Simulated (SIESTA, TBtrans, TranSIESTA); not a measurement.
# 3 layers of Ir in Fe(110), on the host's in-plane sites: electron transport, part 4 of 4

Aim: the magnetoresistance of 3 layers of Ir in Fe(110), on the host's in-plane sites. The current runs along the third cell vector; the first and last atoms are layers of the leads.

SIESTA 5.4.2, TranSIESTA 5.4.2 and TBtrans 5.4.2; LDA, numerical atomic orbitals (SZP), PseudoDojo norm-conserving files converted to PSML; Green functions with half-infinite leads (the session's first sound run).

So far, conductance (G₀): step 4 (T(E) at 0 V, case parallel) 0.419.

**6. Self-consistent junction, 0 V, case antiparallel**

This step: LDA, numerical atomic orbitals (SZP), PseudoDojo norm-conserving files converted to PSML; open system by non-equilibrium Green functions (TranSIESTA 5.4.2).

System of this step: 3 layers of Ir in Fe(110), on the host's in-plane sites, antiparallel. The cell holds 16 atoms: 13 Fe and 3 Ir. Cell: a = 2.830 Å, b = 2.451 Å, c = 33.690 Å, α = 90.0°, β = 90.0°, γ = 54.7°. Regions: left electrode layer, 4 atoms (4 Fe); scattering region, 8 atoms (5 Fe and 3 Ir); right electrode layer, 4 atoms (4 Fe). The structure's axis is c.

Changed here: antiparallel.

DEV.fdf

```
SystemLabel DEV
NumberOfAtoms 16
NumberOfSpecies 2
%block ChemicalSpeciesLabel
  1 26 Fe
  2 77 Ir
%endblock ChemicalSpeciesLabel
LatticeConstant 1.0 Ang
%block LatticeVectors
  2.830000 0.000000 0.000000
  1.415000 2.001112 0.000000
  0.000000 0.000000 33.690482
%endblock LatticeVectors
AtomicCoordinatesFormat Ang
%block AtomicCoordinatesAndAtomicSpecies
  0.000000 0.000000 1.000556 1
  1.415000 0.000000 3.001668 1
  0.000000 0.000000 5.002780 1
  1.415000 0.000000 7.003893 1
  0.000000 0.000000 9.005005 1
  1.415000 0.000000 11.006117 1
  0.000000 0.000000 13.286010 2
  1.415000 0.000000 15.844685 2
  0.000000 0.000000 18.403359 2
  1.415000 0.000000 20.683253 1
  0.000000 0.000000 22.684365 1
  1.415000 0.000000 24.685477 1
  0.000000 0.000000 26.686589 1
  1.415000 0.000000 28.687701 1
  0.000000 0.000000 30.688814 1
  1.415000 0.000000 32.689926 1
%endblock AtomicCoordinatesAndAtomicSpecies
%block DM.InitSpin
  1 2.50
  2 2.50
  3 2.50
  4 2.50
  5 2.50
  6 2.50
  10 -2.50
  11 -2.50
  12 -2.50
  13 -2.50
  14 -2.50
  15 -2.50
  16 -2.50
%endblock DM.InitSpin
XC.Functional LDA
XC.Authors PW92
PAO.BasisSize SZP
PAO.EnergyShift 0.01 Ry
PAO.SplitNorm 0.15
Mesh.Cutoff 300 Ry
ElectronicTemperature 300 K
Spin polarized
MaxSCFIterations 200
SCF.MustConverge true
SCF.DM.Tolerance 0.002
SCF.H.Tolerance 0.03 eV
TS.SCF.DM.Tolerance 0.0001
TS.SCF.H.Tolerance 2.205e-04 Ry
SCF.Mixer.Method Pulay
SCF.Mixer.Weight 0.05
SCF.Mixer.History 10
WriteMullikenPop 1
%block kgrid.MonkhorstPack
  10 0 0 0.0
  0 10 0 0.0
  0 0 2 0.0
%endblock kgrid.MonkhorstPack
%block TS.Elecs
  Left
  Right
%endblock TS.Elecs
%block TS.Elec.Left
  HS ELEC.TSHS
  DM-init bulk
  chemical-potential Left
  semi-inf-direction -A3
  electrode-position 1
  bulk true
  Eta 0.0001 eV
  Out-of-core true
  tbt.Out-of-core false
%endblock TS.Elec.Left
%block TS.Elec.Right
  HS ELECR.TSHS
  DM-init bulk
  chemical-potential Right
  semi-inf-direction +A3
  electrode-position end -1
  bulk true
  Eta 0.0001 eV
  Out-of-core true
  tbt.Out-of-core false
%endblock TS.Elec.Right
%block TS.ChemPots
  Left
  Right
%endblock TS.ChemPots
%block TS.ChemPot.Left
  mu V/2
  contour.eq
    begin
      C-Left
      T-Left
    end
%endblock TS.ChemPot.Left
%block TS.Contour.C-Left
  part circle
  from -120.0 eV + V/2 to -10 kT + V/2
  points 40
  method g-legendre
%endblock TS.Contour.C-Left
%block TS.Contour.T-Left
  part tail
  from prev to inf
  points 10
  method g-fermi
%endblock TS.Contour.T-Left
%block TS.ChemPot.Right
  mu -V/2
  contour.eq
    begin
      C-Right
      T-Right
    end
%endblock TS.ChemPot.Right
%block TS.Contour.C-Right
  part circle
  from -120.0 eV - V/2 to -10 kT - V/2
  points 40
  method g-legendre
%endblock TS.Contour.C-Right
%block TS.Contour.T-Right
  part tail
  from prev to inf
  points 10
  method g-fermi
%endblock TS.Contour.T-Right
TS.Elecs.Neglect.Principal true
TS.Contours.Eq.Pole 2.5 eV
%block TS.Contours.nEq
  neq
%endblock TS.Contours.nEq
%block TS.Contour.nEq.neq
  part line
  from -|V|/2 - 5 kT to |V|/2 + 5 kT
  delta 0.02 eV
  method mid-rule
%endblock TS.Contour.nEq.neq
Diag.ParallelOverK true
SaveElectrostaticPotential true
DM.UseSaveDM true
SolutionMethod transiesta
TS.Voltage 0 eV
TS.SCF.dQ.Converge false
TS.Contours.nEq.Eta 0.005 eV
```

The run is started by

```bash
$ OMP_NUM_THREADS=1 mpirun -n 4 siesta DEV.fdf > antiparallel.scf0.out
```

The program printed:

```text
[...]
initatomlists: Number of atoms, orbitals, and projectors:     16   208   330
siesta: k-grid: Number of k-points = 116
ts: Voltage                                         =    0.0000 Volts
Attempting to read DM, EDM from TSDE file... Failed...
Attempting to read DM from file... Failed...
InitMesh: MESH = 30 x 24 x 360 = 259200
[...]
iscf     Eharris(eV)        E_KS(eV)     FreeEng(eV)     dDmax    Ef(eV) dHmax(eV)
[...]
ts-scf:   15   -64633.680317   -64633.685547   -64633.685547  0.000066 -4.635230  0.004727
[...]
ts-scf:   17   -64633.677974   -64633.682134   -64633.682134  0.000390 -4.635230  0.002796
ts-q:   130.773    63.759     0.241    63.759     0.242  0.151E-01 -0.212E+01
ts-scf:   18   -64633.679465   -64633.680828   -64633.680828  0.000072 -4.635230  0.002556
[...]
SCF Convergence by DM+H criterion
max |DM_out - DM_in|         :     0.0000721445
max |H_out - H_in|      (eV) :     0.0025561950
     Q(TS) - Q(dev)          :     0.0150708765
SCF cycle converged after 18 iterations
Total charge                  [Q]  :    128.44693    130.56815    259.01507
Excess charge                [dQ]  :  1.50709E-02
siesta:         Total =  -53660.390279
siesta:         Fermi =      -4.635230
Job completed
```

Run time: 4.4 min. Hardware: 4 MPI ranks of Arm Neoverse V1, shared host; peak memory 0.89 GiB.

This step gave:

- orbitals: 208
- excess charge of the open region: 0.0151 e

Mulliken moment by atom:

| atom | Mulliken moment (μB) |
| --- | --- |
| Fe1 | 2.12 |
| Fe2 | 2.12 |
| Fe3 | 2.12 |
| Fe4 | 2.12 |
| Fe5 | 2.17 |
| Fe6 | 2.55 |
| Ir7 | 0.09 |
| Ir8 | 0.00 |
| Ir9 | -0.09 |
| Fe10 | -2.55 |
| Fe11 | -2.16 |
| Fe12 | -2.13 |
| Fe13 | -2.12 |
| Fe14 | -2.12 |
| Fe15 | -2.12 |
| Fe16 | -2.12 |

The open region is not held to a fixed charge; it ends 0.015 electron over neutrality, which is small. The largest force on an atom between the electrode layers and over 3 Å from them is 1.0 eV/Å, so this geometry lies well off its minimum at this level.

**7. Transmission at zero bias, case antiparallel**

This step: LDA, numerical atomic orbitals (SZP), PseudoDojo norm-conserving files converted to PSML; open system by non-equilibrium Green functions (TBtrans 5.4.2).

TBT.fdf

```
TS.Voltage 0 eV
%block TBT.k
  18 0 0 0.0
  0 20 0 0.0
  0 0 1 0.0
%endblock TBT.k
%block TBT.Contour.line
  from -1.02 eV to 1.02 eV
  delta 0.04 eV
  method mid-rule
%endblock TBT.Contour.line
TBT.T.Bulk true
TBT.DOS.Gf true
TBT.T.Eig 0
TBT.Elecs.Eta 0.0001 eV
%include DEV.fdf
```

The run is started by

```bash
$ OMP_NUM_THREADS=1 mpirun -n 4 tbtrans TBT.fdf > antiparallel.tbt0.out
```

The program printed:

```text
[set-up: chosen lines alone; mixer, timer, moment and ruler lines and repeats of a warning are left out throughout]
                           *  WELCOME TO TBtrans  *
reinit: Reading from file TBT.fdf
reinit: System Label: DEV
tbt: Number of transport k-points = 182
tbt: Electronic temperature (reference)             =  300.0000 K
tbt: No applied bias
tbt:           >> Electrodes <<
tbt: >> Left
tbt:   Chemical shift                               =    0.000000 eV
tbt:   Electronic temperature                       =  300.000000 K
[...]
Left principal cell is perfect!
 Right principal cell is perfect!
Region (8): [A]-device
  [ 5 -- 12 ]
  [ 1 -- 4 ]
  [ 5 -- 7 ]
  [ 13 -- 16 ]
  [ 10 -- 12 ]
Region (4): [TRI] device region
tbt: [memory] sum of electrode and sparse: 4.634 MB
tbt: Estimated file size of DEV.TBT_UP.nc: 7.482 MB
[...]
Currents (ensure entire Fermi function window):
Left -> Right, V [V] / I [A]:  0.00000     V /  0.00000     A
Left -> Right, V [V] / P [W]:  0.00000     V /  0.00000     W
[...]
tbt: Estimated file size of DEV.TBT_DN.nc: 7.482 MB
[...]
Currents (ensure entire Fermi function window):
Left -> Right, V [V] / I [A]:  0.00000     V /  0.00000     A
Left -> Right, V [V] / P [W]:  0.00000     V /  0.00000     W
```

The job ended after 83 s (4 MPI ranks; peak memory 0.25 GiB).

This step gave:

```
transmission of spin up   : 0.1757
transmission of spin down : 0.1736
conductance               : 0.1770 G₀
conductance per area      : 2.42e14 S/m²
```

Each spin. The transmission by energy, zero at the Fermi level:

| energy (eV) | up | down |
| --- | --- | --- |
| -1.000 | 0.326 | 0.323 |
| -0.920 | 0.326 | 0.325 |
| -0.880 | 0.346 | 0.345 |
| -0.800 | 0.386 | 0.379 |
| -0.720 | 0.383 | 0.381 |
| -0.640 | 0.393 | 0.392 |
| -0.600 | 0.369 | 0.367 |
| -0.520 | 0.321 | 0.315 |
| -0.440 | 0.288 | 0.288 |
| -0.360 | 0.250 | 0.252 |
| -0.320 | 0.231 | 0.231 |
| -0.240 | 0.200 | 0.201 |
| -0.160 | 0.190 | 0.190 |
| -0.120 | 0.195 | 0.194 |
| -0.040 | 0.185 | 0.186 |
| 0.000 | 0.176 | 0.174 |
| 0.040 | 0.172 | 0.172 |
| 0.120 | 0.169 | 0.169 |
| 0.160 | 0.154 | 0.154 |
| 0.240 | 0.144 | 0.144 |
| 0.320 | 0.159 | 0.160 |
| 0.360 | 0.176 | 0.177 |
| 0.440 | 0.194 | 0.196 |
| 0.520 | 0.200 | 0.196 |
| 0.600 | 0.242 | 0.243 |
| 0.640 | 0.268 | 0.271 |
| 0.720 | 0.273 | 0.274 |
| 0.800 | 0.277 | 0.278 |
| 0.880 | 0.308 | 0.311 |
| 0.920 | 0.320 | 0.322 |
| 1.000 | 0.338 | 0.340 |

The conductance is 0.177 G0, 0.42 times that of the case parallel. Per area that is a resistance of 0.00413 Ω µm².

**8. Magnetoresistance**

This step: magnetoresistance from the two alignments (SIESTA post-processed).

The two alignments give the magnetoresistance, (G parallel − G antiparallel) / G antiparallel.

This step gave:

- conductance, parallel: 0.4192 G₀
- conductance, antiparallel: 0.1770 G₀
- magnetoresistance: 136.8 %

**9. Outcome**

- conductance, parallel: 0.419 G₀
- conductance, antiparallel: 0.177 G₀
- magnetoresistance: 137 %

Turning one lead's moments takes the conductance from 0.419 to 0.177 G0, a magnetoresistance of (0.4192 − 0.1770) / 0.1770 = 137 %. In the case parallel the junction passes 47 % of what the lead's channels allow. Its spin polarisation (up − down)/(up + down) at the Fermi level is 50 %, and it runs from 43 to 55 % within 0.08 eV. The geometry stands as built, unrelaxed; at zero bias the first case bears forces up to 1.1 eV/Å on atoms away from the electrode layers. The transverse mesh and the energy step were not refined, so the conductance is not shown to be converged. TranSIESTA warns that the electrodes have fewer than the 20 k-points along the current that it recommends. The film keeps the host's in-plane lattice and layer stacking, a strained phase that need not be stable. bcc stacking is not the stable structure of Ir, so the film is a hypothetical or metastable phase. Moments are collinear throughout. Spin-orbit coupling is left out. Of the session's 8 records, 1 is not shown: repeated electrode runs and relaxations, cycles of the same form as earlier ones, some side tests of settings, or summaries that rest on unsound runs.

[Logs are printed without paths, hosts, clocks, repeated set-up lines and the standing remarks that a program may print on its own settings, such as how far it seeks lower states.]

[Hosts, paths, dates, database ids (printed as entryN), source tags and the programs' standing remarks are cut or masked in the printed files.]

[The hand estimate by Mott's formula is printed only where it lies within 25 % of the full integral.]
